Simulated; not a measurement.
# 1T-MnCl2 monolayer in a perpendicular field

Wanted: the out-of-plane response of the 1T-MnCl2 monolayer. A positive field points along +c.

Calculated with an electronic-structure code; plane-wave DFT, PBE-D3(BJ), built-in PAW.

Report form: the programs' logs are mostly left out.

## Step 1: The structure

The cell holds 3 atoms: 2 Cl and 1 Mn. Its edges and angles: a = 3.720 Å, b = 3.720 Å, c = 34.959 Å, α = 90.0°, β = 90.0°, γ = 120.0°. Vacuum lies along c.

## Step 2: Relaxing the slab

The starting cell is a guess, so the in-plane lattice and the atoms are relaxed first, with the slab cut off from its images along the normal.

input.yaml

```yaml
crystal:
  lattice:
    - [3.72, 0.0, 0.0]
    - [-1.86, 3.2216145021, 0.0]
    - [0.0, 0.0, 34.9587345402]
  atoms:
    - { symbol: Cl, position: [0.6666666667, 0.3333333333, 0.471985048] }
    - { symbol: Mn, position: [0.0, 0.0, 0.5], spin: 4.0 }
    - { symbol: Cl, position: [0.3333333333, 0.6666666667, 0.528014952] }
  periodic: [true, true, false]
magnetization:
  spin_polarized: true
kpoints:
  mp_grid: { grid: [12, 12, 1] }
hamiltonian:
  xc: pbe
  dispersion: d3bj
scf:
  occupations: { method: fermi_dirac, width: 0.05 }
  convergence: { dr2_threshold: 1.0e-09 }
relax:
  f_tol: 0.004
  max_steps: 90
  cell: {}
output:
  write_potential: true
  write_density: true
  volumetric_format: npy
```

The run is started by

```sh
dft run input.yaml --threads 2 --pin off --max-ram 3072MiB --backend cpu --events-out ev --progress --plain --runs-dir out
```

Wall time 86 s (2 threads of Intel Xeon Platinum 8259CL at 2.50GHz (Skylake/Cascade Lake), shared host); peak memory 0.84 GiB.

The steps of the relaxation:

```csv
step,energy less that of the first step (eV),largest force component (eV/Å),volume (Å³)
1,0.0000,4.4376,418.96
2,-0.9779,1.2534,428.52
3,-1.2135,0.2337,404.64
4,-1.2205,0.0341,400.96
5,-1.2210,0.0216,401.91
6,-1.2215,0.0003,405.08
7*,-1.2211,0.0003,405.08
```

Relaxation steps marked * repeat the geometry before them on a plane-wave basis chosen anew for their cell, so energy and pressure can jump there.

Forces are held to the 12 operations that the run works with; a distortion that breaks them can't arise in this run.

```csv
cell as run,before,after,change
a (Å),3.720,3.658,-1.7 %
b (Å),3.720,3.658,-1.7 %
```

The atoms that moved most (Å, along periodic axes as changes of fractional coordinates times the final cell, across vacuum about the mean position):

```csv
atom,dx,dy,dz,length
Cl3,0.000,0.000,0.421,0.421
Cl1,0.000,0.000,-0.421,0.421
```

Final coordinates:

```xyz
3
Lattice="3.6579 0.0000 0.0000 -1.8289 3.1678 0.0000 0.0000 0.0000 34.9587" Properties=species:S:1:pos:R:3
Cl    1.8289    1.0559   16.0792
Mn    0.0000    0.0000   17.4794
Cl    0.0000    2.1119   18.8795
```

Numbers from this step:

- total moment: 5.000 μB
- site moments: 0.1190, 4.370, 0.1190 μB

Site moment by atom:

```csv
atom,site moment (μB)
Cl1,0.12
Mn2,4.37
Cl3,0.12
```

The lattice constant a goes from 3.720 to 3.658 Å.

## Step 3: Single point, field 0

A sawtooth potential applies the field, turning back in the middle of the vacuum. With the dipole correction the typed value is the field outside the slab. The induced dipole is small, so the SCF threshold is tight.

The cell differs from the one that the last finished run ended in (c 34.959 → 20.800 Å).

input.yaml

```yaml
crystal:
  lattice:
    - [3.6578573996, 0.0, 0.0]
    - [-1.8289286998, 3.1677974315, 0.0]
    - [0.0, 0.0, 20.800266567]
  atoms:
    - { symbol: Cl, position: [0.6666666667, 0.3333333333, 0.4326867625], spin: 0.12 }
    - { symbol: Mn, position: [0.0, 0.0, 0.5], spin: 4.37 }
    - { symbol: Cl, position: [0.3333333333, 0.6666666667, 0.5673132375], spin: 0.12 }
magnetization:
  spin_polarized: true
kpoints:
  mp_grid: { grid: [18, 18, 1] }
  band_path:
    path: [[0, 0, 0], [0.5, 0, 0], [0.33333333, 0.33333333, 0], [0, 0, 0]]
    npoints: 16
hamiltonian:
  xc: pbe
  dispersion: d3bj
scf:
  occupations: { method: fermi_dirac, width: 0.02585 }
  convergence: { dr2_threshold: 1.0e-10 }
efield:
  axis: 3
  dipole_correction: true
  ramp_position: 0.97
  ramp_width: 0.06
  amplitude: 0
output:
  dos: { projected: true, e_range: [-6, 5] }
  write_potential: true
  write_density: true
  volumetric_format: npy
  elf: true
```

Run time: 35 s. Hardware: 2 threads; peak memory 0.77 GiB; 67 s of CPU time.

Numbers from this step:

- gap on the k-mesh: 1.705 eV
- dipole along the normal: -2.58e-8 e·Å
- gap along the path: 1.704 eV
- ionisation energy, upper face: 6.271 eV
- electron affinity, upper face: 4.567 eV
- gap, the smaller of path and mesh: 1.704 eV

Running mean over a fixed 2.7 Å (it still follows the layers) of the planar mean; the ramp of the sawtooth is left out. Electron's electrostatic potential energy less the Fermi level against z:

```csv
z (Å),electron's electrostatic potential energy less the Fermi level (eV)
3.0,5.42
3.5,5.42
4.0,5.42
4.5,5.42
5.0,5.42
5.5,5.42
6.0,5.40
6.5,5.33
7.0,4.89
7.5,3.38
8.0,1.29
8.5,-0.562
9.0,-2.86
9.5,-5.06
10.0,-5.99
10.5,-6.11
11.0,-5.78
11.5,-4.28
12.0,-1.88
12.5,0.177
13.0,2.11
13.5,4.11
14.0,5.16
14.5,5.37
15.0,5.41
15.5,5.42
16.0,5.42
16.5,5.42
17.0,5.42
17.5,5.42
```

The density of states has structure finer than the step of the table below, so its rows give means over 0.25 eV, whole bins alone (the curve runs from -6 to 2.85 eV). Peaks (eV: height): total -5.420: 11.2, -4.810: 10.7, -4.730: 15.6, -3.790: 10.4, -2.360: 10.1, 1.770: 12.8, 2.270: 8.96; up -5.420: 9.73, -4.810: 9.79, -4.730: 14.9, -2.800: 8.68, -2.470: 8.28, -2.360: 10.1, -1.070: 8.83; down -5.120: 6.37, -3.790: 8.68, -2.990: 5.87, 1.200: 7.13, 1.770: 12.8, 2.270: 8.96, 2.440: 4.65.

The density of states by energy, zero at the Fermi level of the run, which the smearing sets inside the gap; means over each step; values in states/eV a cell:

```csv
energy (eV),total,up,down
-5.75,2.32,1.80,0.519
-5.50,3.61,2.38,1.23
-5.25,3.48,1.30,2.18
-5.00,3.46,0.806,2.66
-4.75,5.89,5.05,0.844
-4.50,3.96,3.20,0.760
-4.25,2.53,1.27,1.26
-4.00,5.57,2.31,3.25
-3.75,6.35,1.64,4.71
-3.50,3.59,1.03,2.57
-3.25,3.34,1.42,1.92
-3.00,2.39,0.341,2.04
-2.75,4.22,4.11,0.111
-2.50,5.60,5.60,0
-2.25,2.08,2.08,0
-2.00,0,0,0
-1.75,0,0,0
-1.50,0,0,0
-1.25,3.19,3.19,0
-1.00,4.78,4.78,0
-0.75,0.0635,0.0635,0
-0.50,0,0,0
-0.25,0,0,0
0.00,0,0,0
0.25,0,0,0
0.50,0,0,0
0.75,0.0766,0,0.0766
1.00,1.62,0,1.62
1.25,2.79,0,2.79
1.50,2.62,0,2.62
1.75,4.35,0,4.35
2.00,0.407,0,0.407
2.25,5.34,0,5.34
2.50,2.19,0,2.19
```

Projected DOS per atom over height of the atomic layer and energy from the Fermi level. Layers: Cl Mn Cl from below.

Ten even steps from '_' (0.00 states/eV) to '@' (4.03 states/eV), each cell a mean:
```
__::__
__%%__
__##__
__**__
__--__
______
______
______
______
::++::
__..__
______
__--__
__@@__
::::::
--__--
**..**
--..--
==--==
--..--
--..--
......
```
Columns: height of the atomic layer (Å) from 9 to 11.8; rows upwards: energy from the Fermi level (eV) from -5.96 to 2.77.

Projected DOS per atom, spin up over height of the atomic layer and energy from the Fermi level. Layers: Cl Mn Cl from below.

Ten even steps from '_' (0.00 states/eV) to '@' (4.03 states/eV), each cell a mean:
```
______
______
______
______
______
______
______
______
______
::++::
__..__
______
__--__
__@@__
__::__
..__..
::__::
..__..
------
__..__
::..::
..__..
```
Columns: height of the atomic layer (Å) from 9 to 11.8; rows upwards: energy from the Fermi level (eV) from -5.96 to 2.77.

Projected DOS per atom, spin down over height of the atomic layer and energy from the Fermi level. Layers: Cl Mn Cl from below.

Values in states/eV, 22 rows by 3 columns, each cell a mean:
```
0.07 0.86 0.07
0.29 3.30 0.29
0.04 3.10 0.04
0.05 2.47 0.05
0.03 1.51 0.03
0.00 0.00 0.00
0.00 0.00 0.00
0.00 0.00 0.00
0.00 0.00 0.00
0.00 0.00 0.00
0.00 0.00 0.00
0.00 0.00 0.00
0.00 0.00 0.00
0.01 0.00 0.01
0.75 0.03 0.75
1.07 0.16 1.07
1.93 0.42 1.93
0.80 0.11 0.80
0.35 0.06 0.35
1.12 0.16 1.12
0.60 0.24 0.60
0.15 0.07 0.15
```
Columns: height of the atomic layer (Å) from 9 to 11.8; rows upwards: energy from the Fermi level (eV) from -5.96 to 2.77.

Deep bands are left out, so band numbers here count from the lowest band kept and differ from the log's. The electronic bands at the labelled points (eV, zero at the Fermi level of the run, which the smearing sets inside the gap; # counts the bands kept):

```csv
point,up #8,up #9,up #10,up #11,down #7,down #8,down #9,down #10
Γ,-2.93,-2.50,-0.85,-0.85,1.20,1.20,1.45,2.29
halfway,-2.47,-2.29,-1.32,-0.98,1.05,1.56,1.69,2.13
M,-2.65,-2.50,-1.00,-0.93,0.85,1.75,1.79,2.40
halfway,-2.56,-2.44,-1.14,-1.04,1.15,1.72,1.72,2.30
K,-2.42,-2.42,-1.18,-1.18,1.47,1.65,1.65,2.34
halfway,-2.38,-2.36,-1.20,-1.18,1.32,1.33,1.77,2.15
Γ,-2.93,-2.50,-0.85,-0.85,1.20,1.20,1.45,2.29
```

Spin density in the ca plane at fractional y = 0.000, with atoms of Mn within 0.2 Å of it.

Ten even steps from '0' (0.0 e/Å³) to '9' (7.9 e/Å³), each cell a mean:
```
00000000000000000000000363000000000000000000
00000000000000000000000010000000000000000000
00000000000000000000000000000000000000000000
00000000000000000000000000000000000000000000
00000000000000000000000000000000000000000000
00000000000000000000000000000000000000000000
00000000000000000000000000000000000000000000
00000000000000000000000000000000000000000000
00000000000000000000000231000000000000000000
00000000000000000000001594000000000000000000
```
Columns run along c (16.0 Å, from fractional 0.08 to 0.85 of the cell), rows up along a (3.7 Å). Atoms in or near the plane, at fractional coordinates: Mn at (0.50, 0.00).

ELF in the ca plane at fractional y = 0.000, with atoms of Mn within 0.2 Å of it. It is the smooth field of the valence electrons, not physical close to the nuclei.

Ten even steps from '0' (0.00) to '9' (0.88), each cell a mean:
```
00000000000000000000014797310000000000000000
00000000000000000001112454111100000000000000
00000000000000000235542111245431000000000000
00000000000000002467874112478764100000000000
00000000000000012578886212688875200000000000
00000000000000002478875212588874200000000000
00000000000000001356653111367652100000000000
00000000000000000123321232123210000000000000
00000000000000000000113676211000000000000000
00000000000000000000014898410000000000000000
```
Columns run along c (16.0 Å, from fractional 0.08 to 0.85 of the cell), rows up along a (3.7 Å). Atoms in or near the plane, at fractional coordinates: Mn at (0.50, 0.00).

Electrostatic potential energy in the ca plane at fractional y = 0.000, with atoms of Mn within 0.2 Å of it. With pseudopotentials it is smooth inside the atoms' cores, unlike the true potential.

Ten even steps from '0' (-29 eV) to '9' (3 eV), each cell a mean:
```
99999999999999999999861000278999999999999999
99999999999999999999874101589999999999999999
99999999999999999999887656789999999999999999
99999999999999999998888888888999999999999999
99999999999999999998888888888899999999999999
99999999999999999998888888888899999999999999
99999999999999999999888777888999999999999999
99999999999999999999986324689999999999999999
99999999999999999999872000378999999999999999
99999999999999999999861000168999999999999999
```
Columns run along c (16.0 Å, from fractional 0.08 to 0.85 of the cell; values clipped at the 3rd and 97th percentile), rows up along a (3.7 Å). Atoms in or near the plane, at fractional coordinates: Mn at (0.50, 0.00).

The gap is 1.70 eV, with the valence edge 6.27 eV and the conduction edge 4.57 eV under the upper vacuum level.

## Step 4: Atoms held, field 0.1 V/Å

Edit input.yaml of step 3 so:

```diff
@@ -27,5 +27,4 @@
   ramp_width: 0.06
-  amplitude: 0
+  amplitude: 0.1
 output:
-  dos: { projected: true, e_range: [-6, 5] }
   write_potential: true
@@ -33,2 +32 @@
   volumetric_format: npy
-  elf: true
```

Wall time 32 s (2 threads); peak memory 0.78 GiB; 62 s of CPU time.

The dipole is 0.0257 e·Å, and the gap 1.704 eV.

## Step 5: Single point, field -0.1 V/Å

Edit input.yaml of step 4 so:

```diff
@@ -27,3 +27,3 @@
   ramp_width: 0.06
-  amplitude: 0.1
+  amplitude: -0.1
 output:
```

Run time: 32 s. Hardware: 2 threads; peak memory 0.78 GiB; 61 s of CPU time.

The dipole is -0.0257 e·Å, and the gap 1.704 eV.

## Step 6: Response, atoms held

This step: plane-wave DFT, PBE-D3(BJ), built-in PAW; response to a field along the normal, atoms held.

The dipoles give the slope, and the difference of two potentials shows where the field is screened.

This step gave:

```yaml
equivalent_conductor_thickness_p_eps_0ae: 4.008 Å
distance_between_the_outer_atoms: 2.800 Å
```

The dipole of the cell by applied field:

```csv
applied field (V/Å),dipole of the cell (e·Å)
-0.1000,-0.0257
0.0000,-2.6e-8
0.1000,0.0257
```

The total moment stays at 5 μB for applied field from -0.1 to 0.1 V/Å.

Local field over the applied field, running mean. From the potentials at -0.1 and 0.1 V/Å; running mean over 2.5 Å. Table of local field over applied field by z:

```csv
z (Å),local field over applied field
4.04,1.000
4.48,1.000
4.91,0.999
5.34,0.997
5.78,0.991
6.21,0.975
6.64,0.936
7.08,0.858
7.51,0.737
7.94,0.596
8.38,0.454
8.81,0.332
9.24,0.248
9.68,0.204
10.11,0.185
10.69,0.185
11.12,0.204
11.56,0.248
11.99,0.332
12.42,0.454
12.86,0.596
13.29,0.737
13.72,0.858
14.16,0.936
14.59,0.975
15.02,0.991
15.46,0.997
15.89,0.999
16.32,1.000
16.76,1.000
```

Electrons, planar mean, per unit field. Induced electron density against z:

```csv
z (Å),induced electron density (e/Å³ per V/Å)
4.5,1.2e-6
5.0,4.7e-6
5.5,1.7e-5
6.0,6.2e-5
6.5,2.1e-4
7.0,6.5e-4
7.5,0.00174
8.0,0.00336
8.5,0.00261
9.0,9.1e-4
9.5,-3.3e-4
10.0,-0.00103
10.5,2.5e-4
11.0,0.00111
11.5,-2.0e-4
12.0,-0.00149
12.5,-0.00337
13.0,-0.00278
13.5,-0.00120
14.0,-4.1e-4
14.5,-1.3e-4
15.0,-3.7e-5
15.5,-1.0e-5
16.0,-2.8e-6
16.5,-7.3e-7
```

By hand: between -0.1 and 0.1 V/Å the dipole changes by 0.05133 e·Å, a slope of 0.2567 e·Å²/V. A perfect conductor of thickness t has p = ε₀AEt, so t = 180.95 × 0.2567 / 11.587 = 4.01 Å (e/ε₀ = 180.95 V·Å, A in Å²).

The induced dipole is that of a conductor 4.01 Å thick.

## Step 7: Results

| Property | Result |
| --- | --- |
| gap without field | 1.70 eV |
| ionisation energy, upper face | 6.27 eV |
| electron affinity, upper face | 4.57 eV |
| equivalent conductor thickness, atoms held | 4.01 Å |

What this shows: The induced dipole equals that of a perfect conductor 4.01 Å thick, while the outer atoms lie 2.80 Å apart; an out-of-plane ε follows only once a thickness t is chosen, by 1 − 1/ε = 4.01 Å / t. The gap stays within 0.01 eV of 1.70 eV over the fields run, up to 0.1 V/Å in size. Semilocal functionals give gaps that are too small, and excitons are not included. The magnetic order is the one reached from the typed start; other orders were not compared.

[Logs are printed without paths, hosts, clocks, repeated set-up lines and the standing remarks that a program may print on its own settings, such as how far it seeks lower states.]

[Hosts, paths, dates, database ids (printed as entryN), source tags and the programs' standing remarks are cut or masked in the printed files.]

[Maps of the electrostatic potential energy from the program leave out the sawtooth potential of an applied field or a dipole correction, so their vacuum need not be flat; planar profiles and work functions include it.]
